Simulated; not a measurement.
# Phonon-limited resistivity of MnS (Fm-3m)

Question: is the lattice of MnS (Fm-3m) stable, and if so, what are its coupling constant and resistivity?

Main program and level: unnamed code; DFT PBE, scalar-relativistic, plane waves, PAW.

Most raw output is cut from this account.

## (1) The structure

Symmetry: Fm-3m, No. 225, cubic system. Conventional cell: a = 5.209 Å, b = 5.209 Å, c = 5.209 Å, α = 90.00°, β = 90.00°, γ = 90.00°. Nearest to Mn lie 6 S at 2.60 Å. Nearest to S lie 6 Mn at 2.60 Å. Farther neighbours and most contacts between anions are not listed.

## (2) Relaxing cell and atoms

Lattice constant and positions set the bands and the force constants, so the cell is relaxed first.

The input, input.yaml:

```yaml
crystal:
  lattice:
    - [0.0, 2.6045, 2.6045]
    - [2.6045, 0.0, 2.6045]
    - [2.6045, 2.6045, 0.0]
  atoms:
    - { symbol: Mn, position: [0.0, 0.0, 0.0], spin: 4.6 }
    - { symbol: S, position: [0.5, 0.5, 0.5], spin: 0.15 }
kpoints:
  mp_grid: { grid: [10, 10, 10] }
hamiltonian:
  xc: pbe
scf:
  occupations: { method: gaussian, width: 0.1 }
output:
  forces: true
  stress: true
  eigenvalues: true
  populations: true
magnetization:
  spin_polarized: true
relax:
  adjacent_minimum: "off"
  f_tol: 0.005
  max_steps: 80
  cell: { stress_tol: 0.05 }
```

Launch:

```console
$ dft run input.yaml --threads 4 --pin off --max-ram 10240MiB --backend cpu --events-out ev --progress --plain --runs-dir out
```

It took 4.4 s on 4 threads of Arm Neoverse V2, shared host; peak memory 0.34 GiB.

Step by step:

```csv
step,energy less that of the first step (eV),largest force component (eV/Å),pressure (GPa),volume (Å³)
1,0.0000,0.0000,-2.67,35.33
2,-0.0128,0.0000,-1.19,34.29
3,-0.0159,0.0000,0.02,33.50
4*,-0.0154,0.0000,0.02,33.50
```

Relaxation steps marked * repeat the geometry before them on a plane-wave basis chosen anew for their cell, so energy and pressure can jump there.

The run keeps the 48 symmetry operations that it works with, so distortions that break them were not tested.

```csv
"conventional cell, symmetrised",before,after,change
a (Å),5.209,5.117,-1.8 %
b (Å),5.209,5.117,-1.8 %
c (Å),5.209,5.117,-1.8 %
volume (Å³/atom),17.67,16.75,-5.2 %
```

Final coordinates:

```
Mn S
1.0
     0.00000    2.55857    2.55857
     2.55857    0.00000    2.55857
     2.55857    2.55857    0.00000
Mn S
1 1
Direct
  0.00000 0.00000 0.00000
  0.50000 0.50000 0.50000
```

This step gave:

* magnetization: 4.584 μB
* absolute magnetization: 4.584 μB
* site moments: 4.087, 0.1422 μB
* pressure: 0.01928 GPa
* volume per atom: 16.75 Å³
* metallic on mesh: yes
* gap on the k-mesh: 0 eV

The largest force is now zero by symmetry and the largest stress component 0.019 GPa, small enough for phonons.

## (3) Lattice stability: q 2×2×2, k 6×6×6

Before any scattering is computed, the phonons show whether the structure is a minimum.

The input, input.yaml:

```yaml
crystal:
  lattice:
    - [0.0, 2.5585745009, 2.5585745009]
    - [2.5585745009, 0.0, 2.5585745009]
    - [2.5585745009, 2.5585745009, 0.0]
  atoms:
    - { symbol: Mn, position: [0.0, 0.0, 0.0], spin: 4.5 }
    - { symbol: S, position: [0.5, 0.5, 0.5], spin: 0.16 }
kpoints:
  mp_grid: { grid: [6, 6, 6] }
hamiltonian:
  xc: pbe
scf:
  occupations: { method: gaussian, width: 0.15 }
output:
  eigenvalues: true
  populations: true
magnetization:
  spin_polarized: true
phonons:
  method: dfpt
  qmesh: [2, 2, 2]
  temperatures: { t_max: 1000, t_step: 50 }
  qpath:
    path:
      - [[0.0, 0.0, 0.0], [0.5, 0.0, 0.5], [0.625, 0.25, 0.625]]
      - [[0.375, 0.375, 0.75], [0.0, 0.0, 0.0], [0.5, 0.5, 0.5], [0.5, 0.25, 0.75], [0.5, 0.0, 0.5]]
    npoints: 10
```

Elapsed: 10 s, on 4 threads; peak memory 0.7 GiB; 36 s of CPU time.

Numbers from this step:

* magnetization: 4.530 μB
* absolute magnetization: 4.530 μB
* site moments: 4.060, 0.1232 μB
* zero point energy: 0.06405 eV/cell
* share of imaginary modes in the plain interpolation between solved wavevectors: 0
* highest frequency, solved or plainly interpolated: 273.8 cm⁻¹
* Debye temperature (second moment): 339 K

Solved on the 2×2×2 mesh alone; all other wavevectors are interpolated. Phonon branches along the path, in cm⁻¹:

```csv
point,branch 1,branch 2,branch 3,branch 4,branch 5,branch 6
Γ,0,0,0,216,216,216
halfway,75,75,141,218,225,225
X,92,92,118,242,242,274
halfway,95,107,119,235,243,270
U,104,121,138,216,246,260
jump to K,104,121,138,216,246,260
halfway,86,100,157,179,226,236
Γ,0,0,0,216,216,216
halfway,76,76,142,198,198,242
L,133,133,160,160,199,267
halfway,119,121,165,189,221,262
W,116,116,142,215,253,253
halfway,101,116,120,230,244,267
X,92,92,118,242,242,274
```

Lowest modes at the softest wavevector of the mesh. Modes at q = (0.000, 0.500, 0.500), with each element's share of the kinetic energy:

```csv
mode,frequency (cm⁻¹),Mn %,S %
1,91.9,81,19
2,91.9,81,19
3,118.3,92,8
4,241.5,19,81
5,241.5,19,81
6,273.8,8,92
```

Displacements in mode 2 (91.9 cm⁻¹), the largest set to 1, in the home cell:
```
Mn1  0.00 -0.42  1.00
S2   0.00  0.26 -0.62
```

Displacements in mode 6 (273.8 cm⁻¹), the largest set to 1, in the home cell:
```
Mn1  0.22  0.00  0.00
S2  -1.00  0.00  0.00
```

Among the solved wavevectors the lowest mode, translations apart, is 91.9 cm⁻¹, so these are real on this k mesh.

## (4) Coupling and resistivity: q 2×2×2, k 6×6×6, scattering 8×8×8

The cheapest meshes give a first estimate and the cost of a run.

input.yaml: that of step 3 with these lines changed.

```diff
@@ -28 +28,5 @@
     npoints: 10
+  electrical_resistivity:
+    mesh: [8, 8, 8]
+    temperatures: [20.0, 50.0, 77.0, 100.0, 150.0, 200.0, 300.0, 400.0, 600.0, 800.0]
+  electron_occupations: "off"
```

Elapsed: 20 s, on 4 threads; peak memory 0.7 GiB.

This step gave:

```yaml
resistivity_at_300_k: 21.62 μΩ cm
resistivity_times_mean_free_path: 12.56, 12.56, 12.56 × 10⁻¹⁶ Ω m² (xx, yy, zz)
coupling_lambda_by_branch: 0.0584, 0.07, 0.0969, 0.0608, 0.0339, 0.0424 (branches by rank of frequency)
coupling_constant_lambda_spin_up: 0.3944
coupling_constant_lambda_spin_down: 0.3308
log_mean_phonon_energy_omega_log_spin_up: 17.77 meV
log_mean_phonon_energy_omega_log_spin_down: 18.62 meV
density_of_states_at_the_fermi_level_spin_up: 0.4647 states/eV a spin and cell
density_of_states_at_the_fermi_level_spin_down: 0.4711 states/eV a spin and cell
transport_coupling_constant_lambda_tr_spin_up: 0.4574, 0.4574, 0.4574 (xx, yy, zz)
transport_coupling_constant_lambda_tr_spin_down: 0.411, 0.411, 0.411 (xx, yy, zz)
drude_plasma_energy_spin_up: 3.784, 3.784, 3.784 eV (xx, yy, zz)
drude_plasma_energy_spin_down: 2.913, 2.913, 2.913 eV (xx, yy, zz)
```

Resistivity, by row:

```csv
T (K),ρ_xx (μΩ cm),ρ_yy,ρ_zz,"ρ by Ziman's lowest order, mean","ρ by relaxation times, mean",within 2 % of the coarser mesh
20,0.01216,0.01216,0.01216,0.02482,0.01455,no
50,0.7078,0.7078,0.7078,1,0.7251,no
77,2.442,2.442,2.442,2.943,2.325,no
100,4.39,4.39,4.39,4.911,4.024,no
150,8.917,8.917,8.917,9.337,7.901,no
200,13.3,13.3,13.3,13.67,11.66,no
300,21.62,21.62,21.62,22.06,18.85,no
400,29.7,29.7,29.7,30.34,25.85,no
600,45.67,45.67,45.67,47.02,39.72,no
800,61.67,61.67,61.67,64.2,53.63,no
```

By its own test the run is not converged in the mesh. λ = 0.362 and 21.6 μΩ cm at 300 K. The run's own test puts 27 % between its two finest meshes on the component of the resistivity at 300 K that moves most, so it is not converged. By the run's own test λ of one spin channel moves by 43 % between its two finest scattering meshes.

## (5) Coupling and resistivity: q 2×2×2, k 8×8×8, scattering 12×12×12

The next rung changes the k mesh of the density and its response; the scattering mesh, which samples the Fermi surface.

input.yaml: that of step 4 with these lines changed.

```diff
@@ -9,3 +9,3 @@
 kpoints:
-  mp_grid: { grid: [6, 6, 6] }
+  mp_grid: { grid: [8, 8, 8] }
 hamiltonian:
@@ -29,4 +29,3 @@
   electrical_resistivity:
-    mesh: [8, 8, 8]
+    mesh: [12, 12, 12]
     temperatures: [20.0, 50.0, 77.0, 100.0, 150.0, 200.0, 300.0, 400.0, 600.0, 800.0]
-  electron_occupations: "off"
```

Wall time 41 s (4 threads); peak memory 0.74 GiB; 2.5 min of CPU time.

This step gave:

| Property | Result |
| --- | --- |
| magnetization | 4.601 μB |
| absolute magnetization | 4.601 μB |
| site moments | 4.100, 0.1410 μB |
| zero point energy | 0.06461 eV/cell |
| highest frequency, solved or plainly interpolated | 274 cm⁻¹ |
| Debye temperature (second moment) | 342 K |
| resistivity at 300 K | 21.23 μΩ cm |
| resistivity times mean free path | 11.72, 11.72, 11.72 × 10⁻¹⁶ Ω m² (xx, yy, zz) |
| coupling λ by branch | 0.0652, 0.0783, 0.0962, 0.0615, 0.038, 0.0439 (branches by rank of frequency) |
| coupling constant λ, spin up | 0.4314 |
| coupling constant λ, spin down | 0.3297 |
| log mean phonon energy ħω_log, spin up | 17.52 meV |
| log mean phonon energy ħω_log, spin down | 18.91 meV |
| density of states at the Fermi level, spin up | 0.5196 states/eV a spin and cell |
| density of states at the Fermi level, spin down | 0.4697 states/eV a spin and cell |
| transport coupling constant λ_tr, spin up | 0.4854, 0.4854, 0.4854 (xx, yy, zz) |

Phonon-limited, linearised Boltzmann equation on a 12x12x12 mesh. The resistivity, along x by temperature:

```csv
temperature (K),"resistivity, along x (μΩ cm)"
20,0.0112
50,0.702
77,2.42
100,4.34
150,8.80
200,13.1
300,21.2
400,29.1
600,44.4
800,59.7
```

By its own test the run is not converged in the mesh. λ = 0.383 and 21.2 μΩ cm at 300 K, against 0.362 and 21.6 in the run with q 2×2×2, k 6×6×6, scattering 8×8×8 (+5.7 % and -1.8 %). The run's own test puts 8 % between its two finest meshes on the component of the resistivity at 300 K that moves most, more than that change. By the run's own test λ of one spin channel moves by 24 % between its two finest scattering meshes.

## (6) Coupling and resistivity: cutoff 700 eV

The cutoff alone departs from the run on q 2×2×2, k 6×6×6, scattering 8×8×8.

input.yaml: that of step 5 with these lines changed.

```diff
@@ -9,3 +9,3 @@
 kpoints:
-  mp_grid: { grid: [8, 8, 8] }
+  mp_grid: { grid: [6, 6, 6] }
 hamiltonian:
@@ -17,2 +17,4 @@
   populations: true
+basis:
+  ecutwfc: 700.0
 magnetization:
@@ -29,3 +31,4 @@
   electrical_resistivity:
-    mesh: [12, 12, 12]
+    mesh: [8, 8, 8]
     temperatures: [20.0, 50.0, 77.0, 100.0, 150.0, 200.0, 300.0, 400.0, 600.0, 800.0]
+  electron_occupations: "off"
```

A higher cutoff as a rule lowers the total energy; the question is whether the property still moves.

Wall time 33 s (4 threads); peak memory 0.89 GiB; 2 min of CPU time.

Numbers from this step:

| Quantity | Value |
| --- | --- |
| magnetization | 4.531 μB |
| absolute magnetization | 4.531 μB |
| site moments | 4.061, 0.1233 μB |
| zero point energy | 0.06405 eV/cell |
| highest frequency, solved or plainly interpolated | 273.8 cm⁻¹ |
| Debye temperature (second moment) | 339 K |
| resistivity at 300 K | 21.62 μΩ cm |
| resistivity times mean free path | 12.58, 12.58, 12.58 × 10⁻¹⁶ Ω m² (xx, yy, zz) |
| coupling λ by branch | 0.0582, 0.0699, 0.0967, 0.0607, 0.0339, 0.0423 (branches by rank of frequency) |
| coupling constant λ, spin up | 0.3936 |
| coupling constant λ, spin down | 0.3301 |
| log mean phonon energy ħω_log, spin up | 17.78 meV |
| log mean phonon energy ħω_log, spin down | 18.62 meV |
| density of states at the Fermi level, spin up | 0.4641 states/eV a spin and cell |
| density of states at the Fermi level, spin down | 0.47 states/eV a spin and cell |
| transport coupling constant λ_tr, spin up | 0.4565, 0.4565, 0.4565 (xx, yy, zz) |

One curve a spin channel. Table of Eliashberg function α²F by phonon energy:

```csv
phonon energy (meV),α²F up,α²F tr up,α²F down,α²F tr down
2,1.0e-4,1.0e-4,4.2e-6,0
4,0.00199,9.2e-4,7.2e-4,1.6e-4
6,0.0104,0.00695,0.00365,0.00124
8,0.0208,0.0205,0.00847,0.00557
10,0.0420,0.0461,0.0239,0.0198
12,0.158,0.126,0.0670,0.0616
14,0.258,0.247,0.156,0.170
16,0.0835,0.0729,0.101,0.123
18,0.0963,0.103,0.290,0.429
20,0.131,0.211,0.299,0.470
22,0.0410,0.0705,0.0596,0.101
24,0.175,0.270,0.134,0.170
26,0.215,0.289,0.134,0.151
28,0.227,0.273,0.143,0.144
30,0.300,0.396,0.211,0.208
32,0.303,0.460,0.167,0.196
```

Resistivity, by row:

```csv
T (K),ρ_xx (μΩ cm),ρ_yy,ρ_zz,"ρ by Ziman's lowest order, mean","ρ by relaxation times, mean",within 2 % of the coarser mesh
20,0.01214,0.01214,0.01214,0.02479,0.01453,no
50,0.7074,0.7074,0.7074,0.9996,0.7245,no
77,2.441,2.441,2.441,2.942,2.324,no
100,4.389,4.389,4.389,4.91,4.023,no
150,8.916,8.916,8.916,9.336,7.898,no
200,13.3,13.3,13.3,13.67,11.66,no
300,21.62,21.62,21.62,22.06,18.85,no
400,29.7,29.7,29.7,30.34,25.85,no
600,45.67,45.67,45.67,47.02,39.72,no
800,61.67,61.67,61.67,64.2,53.62,no
```

By its own test the run is not converged in the mesh. λ = 0.362 and 21.6 μΩ cm at 300 K, against 0.362 and 21.6 in the run with q 2×2×2, k 6×6×6, scattering 8×8×8 (-0.2 % and +0.0 %). By the run's own test λ of one spin channel moves by 43 % between its two finest scattering meshes.

## (7) Coupling and resistivity: q 3×3×3, k 9×9×9, scattering 16×16×16

The next rung changes the q mesh, which sets the reach of the force constants and couplings; the k mesh of the density and its response; the scattering mesh, which samples the Fermi surface.

input.yaml, the sections that differ from step 6:

```yaml
kpoints:
  mp_grid: { grid: [9, 9, 9] }
phonons:
  method: dfpt
  qmesh: [3, 3, 3]
  temperatures: { t_max: 1000, t_step: 50 }
  qpath:
    path:
      - [[0.0, 0.0, 0.0], [0.5, 0.0, 0.5], [0.625, 0.25, 0.625]]
      - [[0.375, 0.375, 0.75], [0.0, 0.0, 0.0], [0.5, 0.5, 0.5], [0.5, 0.25, 0.75], [0.5, 0.0, 0.5]]
    npoints: 10
  electrical_resistivity:
    mesh: [16, 16, 16]
    temperatures: [20.0, 50.0, 77.0, 100.0, 150.0, 200.0, 300.0, 400.0, 600.0, 800.0]
# crystal, hamiltonian, scf, output, magnetization: as in step 6
# basis: removed
```

The job ended after 1.9 min (4 threads; peak memory 1.3 GiB; 7 min of CPU time).

This step gave:

| Item | Value |
| --- | --- |
| magnetization | 4.569 μB |
| absolute magnetization | 4.569 μB |
| site moments | 4.080, 0.1361 μB |
| zero point energy | 0.06350 eV/cell |
| highest frequency, solved or plainly interpolated | 279.4 cm⁻¹ |
| Debye temperature (second moment) | 336 K |
| resistivity at 300 K | 21.96 μΩ cm |
| resistivity times mean free path | 11.95, 11.95, 11.95 × 10⁻¹⁶ Ω m² (xx, yy, zz) |
| coupling λ by branch | 0.0668, 0.0812, 0.103, 0.0613, 0.0362, 0.0407 (branches by rank of frequency) |
| coupling constant λ, spin up | 0.4166 |
| coupling constant λ, spin down | 0.3602 |
| log mean phonon energy ħω_log, spin up | 16.81 meV |
| log mean phonon energy ħω_log, spin down | 17.96 meV |
| density of states at the Fermi level, spin up | 0.4851 states/eV a spin and cell |
| density of states at the Fermi level, spin down | 0.4692 states/eV a spin and cell |
| transport coupling constant λ_tr, spin up | 0.4749, 0.4749, 0.4749 (xx, yy, zz) |

One curve a spin channel. The Eliashberg function α²F by phonon energy:

```csv
phonon energy (meV),α²F up,α²F tr up,α²F down,α²F tr down
2.5,0.00168,4.2e-4,7.7e-4,7.4e-5
5.0,0.00927,0.00557,0.00428,9.9e-4
7.5,0.0273,0.0265,0.0138,0.00729
10.0,0.0580,0.0619,0.0365,0.0309
12.5,0.227,0.186,0.0867,0.0783
15.0,0.256,0.262,0.182,0.206
17.5,0.0736,0.0784,0.165,0.192
20.0,0.0933,0.141,0.223,0.367
22.5,0.110,0.177,0.113,0.153
25.0,0.193,0.278,0.126,0.135
27.5,0.213,0.263,0.119,0.111
30.0,0.289,0.390,0.205,0.199
32.5,0.184,0.263,0.128,0.161
```

By its own test the run is not converged in the mesh. λ = 0.389 and 22.0 μΩ cm at 300 K, against 0.383 and 21.2 in the run with q 2×2×2, k 8×8×8, scattering 12×12×12 (+1.5 % and +3.4 %).

(Continued in part 2 of 2.)

[Logs are printed without paths, hosts, clocks, repeated set-up lines and the standing remarks that a program may print on its own settings, such as how far it seeks lower states.]

[Hosts, paths, dates, database ids (printed as entryN), source tags and the programs' standing remarks are cut or masked in the printed files.]
